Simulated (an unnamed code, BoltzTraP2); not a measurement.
# RbTlI2 (invented, alpha-NaFeO2 type): band edges against volume, part 3 of 4

Wanted: the band edges of RbTlI2 (invented, alpha-NaFeO2 type) over a range of volumes. The cell was relaxed beforehand at this level; its volume lies 12.6 % under that of the starting entry.

unnamed code; DFT PBEsol, scalar-relativistic, plane waves, PAW.

So far, gap on the ground-state mesh (eV): step 2 (tighter thresholds) 2.92; step 3 (effective masses) 2.92; step 9 (curvature at the band edges, V/V0 1.03) 2.95.

## 10. Another volume, V/V0 0.97

The next volume of the series.

The cell differs from the one that the last finished run ended in (a 8.783 → 8.610 Å, b 8.783 → 8.610 Å, c 8.783 → 8.610 Å).

input.yaml

```yaml
crystal:
  lattice:
    - [2.4810952914, 1.4324610344, 8.1197517179]
    - [-2.4810952914, 1.4324610344, 8.1197517179]
    - [0.0, -2.8649220687, 8.119751718]
  atoms:
    - { symbol: Rb, position: [1.0, 0.0, 0.0] }
    - { symbol: Tl, position: [0.5, 0.5, 0.5] }
    - { symbol: I, position: [0.2451592412, 0.2451592412, 0.2451592412] }
    - { symbol: I, position: [0.7548407588, 0.7548407588, 0.7548407588] }
kpoints:
  mp_grid: { grid: [6, 6, 6] }
hamiltonian:
  xc: pbesol
scf:
  occupations: { method: gaussian, width: 0.02 }
output:
  forces: true
  stress: true
  eigenvalues: true
relax:
  adjacent_minimum: "off"
  f_tol: 0.001
  max_steps: 60
  cell: { stress_tol: 0.02, fix: [volume] }
```

Command:

```bash
> dft run input.yaml --threads 4 --pin off --max-ram 8192MiB --backend cpu --events-out ev --progress --plain --runs-dir out
```

Numbers of over 12 decimals in the logs are rounded to 6 here.

Log:

```text
[...]
Crystal: 4 atoms, lattice volume = 173.149 Å³
Basis set: ecut = 420 eV, 3381 PW (Γ), FFT grids on a1−a3, a2−a3, a3, exchange–correlation on 72×72×120 points (8 copies of the dense FFT grid, shifted against one another)
Bands: 34, of which v1, the nominal top of the filled ones, is band 28 counted from 1 (27 counted from 0)
Symmetry: 12 space group operations
[...]
--- Relaxed structure (3 steps of the walk, 3 accepted, 1 SCFs on fresh bases) ---
[...]
cell:  # Å, volume = 173.1491 Å³
    - [2.480269, 1.431984, 8.125165]
    - [-2.480269, 1.431984, 8.125165]
    - [0, -2.863968, 8.125165]
  atoms:
    - { symbol: Rb, position: [1.0, 0.0, 0.0] }
    - { symbol: Tl, position: [0.5, 0.5, 0.5] }
    - { symbol: I, position: [0.245399, 0.245399, 0.245399] }
    - { symbol: I, position: [0.754601, 0.754601, 0.754601] }
[key lines of the parts left out:]
SCF converged after 4 iterations
Free energy (F): -29381.339230 eV
Fermi energy:    5.349543 eV
P = ⅓ Tr σ = 0.4712 GPa (4.712 kbar)
```

Wall time 9.5 s (4 threads of Arm Neoverse V2, shared host); peak memory 0.66 GiB; 36 s of CPU time.

Relaxation path:

```
step  energy less that of the first step (eV)  largest force component (eV/Å)  pressure (GPa)  volume (Å³)
   1                                   0.0000                          0.0132            0.48       173.15
   2                                  -0.0001                          0.0032            0.47       173.15
   3                                  -0.0001                          0.0004            0.47       173.15
  4*                                  -0.0001                          0.0004            0.47       173.15
```

Relaxation steps marked * repeat the geometry before them on a plane-wave basis chosen anew for their cell, so energy and pressure can jump there.

The run keeps the 12 symmetry operations that it works with, so distortions that break them were not tested.

```
conventional cell, symmetrised  before   after  change
                         a (Å)   4.962   4.961  -0.0 %
                         b (Å)   4.962   4.961  -0.0 %
                         c (Å)  24.359  24.375  +0.1 %
              volume (Å³/atom)   43.29   43.29  -0.0 %
```

The relaxed structure:

```xyz
4
Lattice="2.4803 1.4320 8.1252 -2.4803 1.4320 8.1252 0.0000 -2.8640 8.1252" Properties=species:S:1:pos:R:3 pbc="T T T"
Rb    2.4803    1.4320    8.1252
Tl    0.0000    0.0000   12.1877
I     0.0000    0.0000    5.9817
I     0.0000    0.0000   18.3938
```

The cell shrank by 0.0 % in volume. First to last step the energy falls by 0.000 eV, across changes of basis; the largest move, 0.006 Å, is that of I3 and 1 other atom alike.

## 11. Bands over the whole zone, V/V0 0.97

input.yaml

```yaml
crystal:
  lattice:
    - [2.4802686242, 1.431983758, 8.1251652048]
    - [-2.4802686242, 1.431983758, 8.1251652048]
    - [0.0, -2.8639675156, 8.1251652049]
  atoms:
    - { symbol: Rb, position: [1.0, 0.0, 0.0] }
    - { symbol: Tl, position: [0.5, 0.5, 0.5] }
    - { symbol: I, position: [0.2453989274, 0.2453989274, 0.2453989274] }
    - { symbol: I, position: [0.7546010726, 0.7546010726, 0.7546010726] }
kpoints:
  mp_grid: { grid: [6, 6, 6] }
  band_path:
    path:
      - [[0.0, 0.0, 0.0], [0.5, 0.5, 0.5], [0.81262617, 0.18737383, 0.5]]
      - [[0.5, -0.18737383, 0.18737383], [0.5, 0.0, 0.0], [0.0, 0.0, 0.0], [0.34368691, -0.34368691, 0.0]]
      - [[0.65631309, 0.0, 0.34368691], [0.5, 0.0, 0.5], [0.0, 0.0, 0.0]]
    npoints: 8
hamiltonian:
  xc: pbesol
scf:
  occupations: { method: gaussian, width: 0.01 }
  n_extra_bands: 10
output:
  eigenvalues: true
  boltztrap: { nscf_kmesh: [12, 12, 12] }
checkpoint:
  read: start.run
  write: ck
  compress: false
  write_wavefunctions: false
  write_every: 100000
```

Log:

```text
[...]
Crystal: 4 atoms, lattice volume = 173.149 Å³
Basis set: ecut = 420 eV, 3381 PW (Γ), FFT grids on a1−a3, a2−a3, a3
Bands: 38, of which v1, the nominal top of the filled ones, is band 28 counted from 1 (27 counted from 0)
Symmetry: 12 space group operations
[...]
k-points: 32 of 216
[...]
--- Band table (eV; the first three rows and the last of 32) ---
  k-point 0: bands = [... 24 lower, 3.1536, 3.1536, 3.1861, 3.2107, 7.0855, 8.4174, 8.4174, 8.9636, ... 6 higher]
  k-point 1: bands = [... 24 lower, 2.8850, 3.1760, 3.1941, 3.7787, 7.4644, 7.7902, 8.5110, 9.5218, ... 6 higher]
  k-point 2: bands = [... 24 lower, 2.6472, 3.0011, 3.1779, 3.8074, 7.5559, 8.5898, 8.6502, 9.3180, ... 6 higher]
  k-point 31: bands = [... 24 lower, 2.9776, 3.2496, 3.2496, 3.9067, 6.7924, 8.2208, 8.2208, 9.3403, ... 6 higher]
[key lines of the parts left out:]
SCF converged after 3 iterations
Free energy (F): -29381.339239 eV
Fermi energy:    5.349550 eV
```

Elapsed: 14 s, on 4 threads; peak memory 0.89 GiB.

## 12. Effective masses, V/V0 0.97

input.yaml, the sections that differ from step 11:

```yaml
kpoints:
  mp_grid: { grid: [6, 6, 6] }
output:
  eigenvalues: true
  eigenstates:
    kpoints:
      - [-0.5, -0.5, -0.5]
      - [-0.496842024, -0.503157976, -0.5]
      - [-0.498176742, -0.498176742, -0.503646517]
      - [-0.489654718, -0.489654718, -0.489654718]
      - [-0.496477735, -0.500943788, -0.502578477]
      - [-0.499056212, -0.503522265, -0.497421523]
      - [-0.490451755, -0.494917808, -0.492684781]
      - [-0.505082192, -0.509548245, -0.507315219]
      [... 151 more points cut here ...]
# crystal, hamiltonian, scf, checkpoint: as in step 11
```

Log:

```text
[...]
Crystal: 4 atoms, lattice volume = 173.149 Å³
Basis set: ecut = 420 eV, 3381 PW (Γ), FFT grids on a1−a3, a2−a3, a3
Bands: 38, of which v1, the nominal top of the filled ones, is band 28 counted from 1 (27 counted from 0)
Symmetry: 12 space group operations
[...]
k-points: 32 of 216
[...]
--- Band table (eV; the first three rows and the last of 32) ---
  k-point 0: bands = [... 24 lower, 3.1536, 3.1536, 3.1861, 3.2107, 7.0855, 8.4174, 8.4174, 8.9636, ... 6 higher]
  k-point 1: bands = [... 24 lower, 2.8850, 3.1760, 3.1941, 3.7787, 7.4644, 7.7902, 8.5110, 9.5218, ... 6 higher]
  k-point 2: bands = [... 24 lower, 2.6472, 3.0011, 3.1779, 3.8074, 7.5559, 8.5898, 8.6502, 9.3180, ... 6 higher]
  k-point 31: bands = [... 24 lower, 2.9776, 3.2496, 3.2496, 3.9067, 6.7924, 8.2208, 8.2208, 9.3403, ... 6 higher]
[key lines of the parts left out:]
SCF converged after 3 iterations
Free energy (F): -29381.339239 eV
Fermi energy:    5.349550 eV
```

It took 11 s on 4 threads; peak memory 0.82 GiB; 44 s of CPU time.

Principal masses from central differences at 0.008 and 0.03 1/Å; none where several bands meet, where no mass tensor could be fitted or where the gap at the point is too small for a parabola. Band extrema:

```
      band                point       k1       k2       k3  valleys in the zone  degeneracy  E - E_VBM (eV)  direct gap there (eV)  m1 (m_e)  m2 (m_e)  m3 (m_e)  DOS mass of one valley (m_e)  conductivity mass (m_e)  non-parabolicity (1/eV)
conduction                    T     -0.5     -0.5     -0.5                    1           1           2.886                  2.886     0.298     0.298     0.902                         0.431                    0.384                        -
   valence                    T     -0.5     -0.5     -0.5                    1           1               0                  2.886     0.603       1.8       1.8                          1.25                     1.08                        -
   valence  (-0.01,-0.23,-0.23)  -0.0073  -0.2305  -0.2305                    6           1         -0.0251                  3.376     0.554      2.83      3.31                          1.73                     1.22                        -
```

At V/V0 = 0.97 the gap is 2.89 eV, from T to T, against 2.95 eV (T to T) at 1.03.

## 13. Another volume, V/V0 0.94

The next volume of the series.

The cell differs from the one that the last finished run ended in (a 8.615 → 8.521 Å, b 8.615 → 8.521 Å, c 8.615 → 8.521 Å).

input.yaml

```yaml
crystal:
  lattice:
    - [2.4552486692, 1.4175384801, 8.0351648196]
    - [-2.4552486692, 1.4175384801, 8.0351648196]
    - [0.0, -2.8350769601, 8.0351648196]
  atoms:
    - { symbol: Rb, position: [1.0, 0.0, 0.0] }
    - { symbol: Tl, position: [0.5, 0.5, 0.5] }
    - { symbol: I, position: [0.2451592412, 0.2451592412, 0.2451592412] }
    - { symbol: I, position: [0.7548407588, 0.7548407588, 0.7548407588] }
kpoints:
  mp_grid: { grid: [6, 6, 6] }
hamiltonian:
  xc: pbesol
scf:
  occupations: { method: gaussian, width: 0.02 }
output:
  forces: true
  stress: true
  eigenvalues: true
relax:
  adjacent_minimum: "off"
  f_tol: 0.001
  max_steps: 60
  cell: { stress_tol: 0.02, fix: [volume] }
```

Log:

```text
[...]
Crystal: 4 atoms, lattice volume = 167.794 Å³
Basis set: ecut = 420 eV, 3285 PW (Γ), FFT grids on a1−a3, a2−a3, a3, exchange–correlation on 72×72×120 points (8 copies of the dense FFT grid, shifted against one another)
Bands: 34, of which v1, the nominal top of the filled ones, is band 28 counted from 1 (27 counted from 0)
Symmetry: 12 space group operations
[...]
--- Relaxed structure (3 steps of the walk, 3 accepted, 1 SCFs on fresh bases) ---
[...]
cell:  # Å, volume = 167.7940 Å³
    - [2.453874, 1.416745, 8.044170]
    - [-2.453874, 1.416745, 8.044170]
    - [0, -2.833490, 8.044170]
  atoms:
    - { symbol: Rb, position: [1.0, 5.551115123125783e-17, 0.0] }
    - { symbol: Tl, position: [0.5, 0.5, 0.500000] }
    - { symbol: I, position: [0.245630, 0.245630, 0.245630] }
    - { symbol: I, position: [0.754370, 0.754370, 0.754370] }
[key lines of the parts left out:]
SCF converged after 6 iterations
Free energy (F): -29381.314323 eV
Fermi energy:    5.693139 eV
P = ⅓ Tr σ = 1.0362 GPa (10.362 kbar)
```

Run time: 9.3 s. Hardware: 4 threads; peak memory 0.65 GiB.

The steps of the relaxation:

```
step  energy less that of the first step (eV)  largest force component (eV/Å)  pressure (GPa)  volume (Å³)
   1                                   0.0000                          0.0285            1.05       167.79
   2                                  -0.0003                          0.0049            1.04       167.79
   3                                  -0.0003                          0.0005            1.04       167.79
  4*                                  -0.0003                          0.0005            1.04       167.79
```

Relaxation steps marked * repeat the geometry before them on a plane-wave basis chosen anew for their cell, so energy and pressure can jump there.

Forces are held to the 12 operations that the run works with; a distortion that breaks them can't arise in this run.

```
conventional cell, symmetrised  before   after  change
                         a (Å)   4.910   4.908  -0.1 %
                         b (Å)   4.910   4.908  -0.1 %
                         c (Å)  24.105  24.133  +0.1 %
              volume (Å³/atom)   41.95   41.95  -0.0 %
```

The atoms that moved most (Å, as changes of fractional coordinates times the final cell):

```
atom     dx     dy      dz  length
  I3  0.000  0.000   0.011   0.011
  I4  0.000  0.000  -0.011   0.011
```

Final coordinates:

```xyz
4
Lattice="2.4539 1.4167 8.0442 -2.4539 1.4167 8.0442 0.0000 -2.8335 8.0442" Properties=species:S:1:pos:R:3 pbc="T T T"
Rb    2.4539    1.4167    8.0442
Tl    0.0000    0.0000   12.0663
I     0.0000    0.0000    5.9277
I     0.0000    0.0000   18.2048
```

## 14. Band mesh and path, V/V0 0.94

input.yaml

```yaml
crystal:
  lattice:
    - [2.4538739928, 1.4167448103, 8.0441700461]
    - [-2.4538739928, 1.4167448103, 8.0441700461]
    - [0.0, -2.8334896205, 8.0441700461]
  atoms:
    - { symbol: Rb, position: [1.0, 0.0, 0.0] }
    - { symbol: Tl, position: [0.5, 0.5, 0.5] }
    - { symbol: I, position: [0.2456296998, 0.2456296998, 0.2456296998] }
    - { symbol: I, position: [0.7543703002, 0.7543703002, 0.7543703002] }
kpoints:
  mp_grid: { grid: [6, 6, 6] }
  band_path:
    path:
      - [[0.0, 0.0, 0.0], [0.5, 0.5, 0.5], [0.81265433, 0.18734567, 0.5]]
      - [[0.5, -0.18734567, 0.18734567], [0.5, 0.0, 0.0], [0.0, 0.0, 0.0], [0.34367283, -0.34367283, 0.0]]
      - [[0.65632717, 0.0, 0.34367283], [0.5, 0.0, 0.5], [0.0, 0.0, 0.0]]
    npoints: 8
hamiltonian:
  xc: pbesol
scf:
  occupations: { method: gaussian, width: 0.01 }
  n_extra_bands: 10
output:
  eigenvalues: true
  boltztrap: { nscf_kmesh: [12, 12, 12] }
checkpoint:
  read: start.run
  write: ck
  compress: false
  write_wavefunctions: false
  write_every: 100000
```

Log:

```text
[...]
Crystal: 4 atoms, lattice volume = 167.794 Å³
Basis set: ecut = 420 eV, 3285 PW (Γ), FFT grids on a1−a3, a2−a3, a3
Bands: 38, of which v1, the nominal top of the filled ones, is band 28 counted from 1 (27 counted from 0)
Symmetry: 12 space group operations
[...]
k-points: 32 of 216
[...]
--- Band table (eV; the first three rows and the last of 32) ---
  k-point 0: bands = [... 24 lower, 3.4336, 3.4336, 3.4891, 3.5106, 7.4043, 8.7630, 8.7630, 9.4030, ... 6 higher]
  k-point 1: bands = [... 24 lower, 3.1471, 3.4571, 3.4774, 4.1226, 7.7946, 8.1373, 8.8569, 9.8442, ... 6 higher]
  k-point 2: bands = [... 24 lower, 2.8958, 3.2695, 3.4632, 4.1538, 7.8859, 8.9632, 8.9972, 9.6143, ... 6 higher]
  k-point 31: bands = [... 24 lower, 3.2408, 3.5403, 3.5403, 4.2715, 7.1148, 8.5452, 8.5452, 9.6804, ... 6 higher]
[key lines of the parts left out:]
SCF converged after 3 iterations
Free energy (F): -29381.314331 eV
Fermi energy:    5.693145 eV
```

Elapsed: 14 s, on 4 threads; peak memory 0.87 GiB; 53 s of CPU time.

The electronic bands at the labelled points (eV, zero at the Fermi level of the run; v1 is the highest filled band, c1 the lowest empty one):

```
     point     v4     v3     v2     v1    c1    c2    c3    c4
         Γ  -2.26  -2.26  -2.20  -2.18  1.71  3.07  3.07  3.71
   halfway  -2.42  -2.19  -2.19  -1.66  1.56  2.95  2.95  3.92
         T  -2.45  -2.15  -2.15  -1.42  1.42  2.85  2.85  3.99
   halfway  -2.67  -2.43  -2.27  -1.53  2.39  2.90  3.19  3.86
        H2  -3.16  -2.46  -2.35  -1.52  2.74  2.98  3.48  4.24
jump to H0  -3.16  -2.46  -2.35  -1.52  2.74  2.98  3.48  4.24
   halfway  -3.06  -2.53  -2.40  -1.54  2.77  3.29  3.31  4.18
         L  -2.90  -2.43  -2.25  -1.56  2.20  3.34  3.37  3.88
   halfway  -2.68  -2.34  -2.22  -1.52  2.17  2.82  3.25  4.01
         Γ  -2.26  -2.26  -2.20  -2.18  1.71  3.07  3.07  3.71
   halfway  -2.58  -2.58  -2.27  -1.50  2.45  2.67  3.39  4.34
        S0  -3.17  -2.48  -2.35  -1.52  2.80  2.97  3.53  4.24
jump to S2  -3.17  -2.48  -2.35  -1.52  2.80  2.97  3.53  4.24
   halfway  -2.93  -2.38  -2.33  -1.70  2.36  2.94  3.40  3.55
         F  -2.76  -2.39  -2.36  -2.02  2.08  2.89  3.42  3.54
   halfway  -2.70  -2.23  -2.18  -1.47  1.89  2.78  3.11  3.96
         Γ  -2.26  -2.26  -2.20  -2.18  1.71  3.07  3.07  3.71
```

On this path the gap is direct, 2.84 eV, with the valence top at T and the conduction bottom at T.

## 15. Curvature at the band edges, V/V0 0.94

input.yaml, the sections that differ from step 14:

```yaml
kpoints:
  mp_grid: { grid: [6, 6, 6] }
output:
  eigenvalues: true
  eigenstates:
    kpoints:
      - [-0.5, -0.5, -0.5]
      - [-0.496875631, -0.503124369, -0.5]
      - [-0.498196144, -0.498196144, -0.503607711]
      - [-0.489757845, -0.489757845, -0.489757845]
      - [-0.496515219, -0.500933744, -0.502551037]
      - [-0.499066256, -0.503484781, -0.497448963]
      - [-0.49054844, -0.494966965, -0.492757702]
      - [-0.505033035, -0.50945156, -0.507242298]
      [... 151 more points cut here ...]
# crystal, hamiltonian, scf, checkpoint: as in step 14
```

Log:

```text
[...]
Crystal: 4 atoms, lattice volume = 167.794 Å³
Basis set: ecut = 420 eV, 3285 PW (Γ), FFT grids on a1−a3, a2−a3, a3
Bands: 38, of which v1, the nominal top of the filled ones, is band 28 counted from 1 (27 counted from 0)
Symmetry: 12 space group operations
[...]
k-points: 32 of 216
[...]
--- Band table (eV; the first three rows and the last of 32) ---
  k-point 0: bands = [... 24 lower, 3.4336, 3.4336, 3.4891, 3.5106, 7.4043, 8.7630, 8.7630, 9.4030, ... 6 higher]
  k-point 1: bands = [... 24 lower, 3.1471, 3.4571, 3.4774, 4.1226, 7.7946, 8.1373, 8.8569, 9.8442, ... 6 higher]
  k-point 2: bands = [... 24 lower, 2.8958, 3.2695, 3.4632, 4.1538, 7.8859, 8.9632, 8.9972, 9.6143, ... 6 higher]
  k-point 31: bands = [... 24 lower, 3.2408, 3.5403, 3.5403, 4.2715, 7.1148, 8.5452, 8.5452, 9.6804, ... 6 higher]
[key lines of the parts left out:]
SCF converged after 3 iterations
Free energy (F): -29381.314331 eV
Fermi energy:    5.693145 eV
```

Wall time 11 s (4 threads); peak memory 0.81 GiB.

At V/V0 = 0.94 the gap is 2.84 eV, from T to T, against 2.89 eV (T to T) at 0.97.

## 16. Another volume, V/V0 0.9

The next volume of the series.

The cell differs from the one that the last finished run ended in (a 8.529 → 8.398 Å, b 8.529 → 8.398 Å, c 8.529 → 8.398 Å).

input.yaml

```yaml
crystal:
  lattice:
    - [2.4199164377, 1.3971394068, 7.9195348606]
    - [-2.4199164377, 1.3971394068, 7.9195348606]
    - [0.0, -2.7942788135, 7.9195348606]
  atoms:
    - { symbol: Rb, position: [1.0, 0.0, 0.0] }
    - { symbol: Tl, position: [0.5, 0.5, 0.5] }
    - { symbol: I, position: [0.2451592412, 0.2451592412, 0.2451592412] }
    - { symbol: I, position: [0.7548407588, 0.7548407588, 0.7548407588] }
kpoints:
  mp_grid: { grid: [6, 6, 6] }
hamiltonian:
  xc: pbesol
scf:
  occupations: { method: gaussian, width: 0.02 }
output:
  forces: true
  stress: true
  eigenvalues: true
relax:
  adjacent_minimum: "off"
  f_tol: 0.001
  max_steps: 60
  cell: { stress_tol: 0.02, fix: [volume] }
```

Log:

```text
[...]
Crystal: 4 atoms, lattice volume = 160.654 Å³
Basis set: ecut = 420 eV, 3093 PW (Γ), FFT grids on a1−a3, a2−a3, a3, exchange–correlation on 72×72×120 points (8 copies of the dense FFT grid, shifted against one another)
Bands: 34, of which v1, the nominal top of the filled ones, is band 28 counted from 1 (27 counted from 0)
Symmetry: 12 space group operations
[...]
--- Relaxed structure (6 steps of the walk, 6 accepted, 1 SCFs on fresh bases) ---
[...]
cell:  # Å, volume = 160.6538 Å³
    - [2.406347, 1.389305, 8.009104]
    - [-2.406347, 1.389305, 8.009104]
    - [0, -2.778610, 8.009104]
  atoms:
    - { symbol: Rb, position: [1.0, -5.551115123125783e-17, 0.0] }
    - { symbol: Tl, position: [0.500000, 0.500000, 0.500000] }
    - { symbol: I, position: [0.245974, 0.245974, 0.245974] }
    - { symbol: I, position: [0.754026, 0.754026, 0.754026] }
[key lines of the parts left out:]
SCF converged after 7 iterations
Free energy (F): -29381.248349 eV
Fermi energy:    6.214159 eV
P = ⅓ Tr σ = 1.9637 GPa (19.637 kbar)
```

Elapsed: 16 s, on 4 threads; peak memory 0.65 GiB.

The relaxation ends with a largest force component of 5.8e-5 eV/Å.

[end of part 3 of 4]

[Launcher and loader lines and one remark on files are left out of these logs.]

[Logs are printed without paths, hosts, clocks, repeated set-up lines and the standing remarks that a program may print on its own settings, such as how far it seeks lower states.]

[Hosts, paths, dates, database ids (printed as entryN), source tags and the programs' standing remarks are cut or masked in the printed files.]
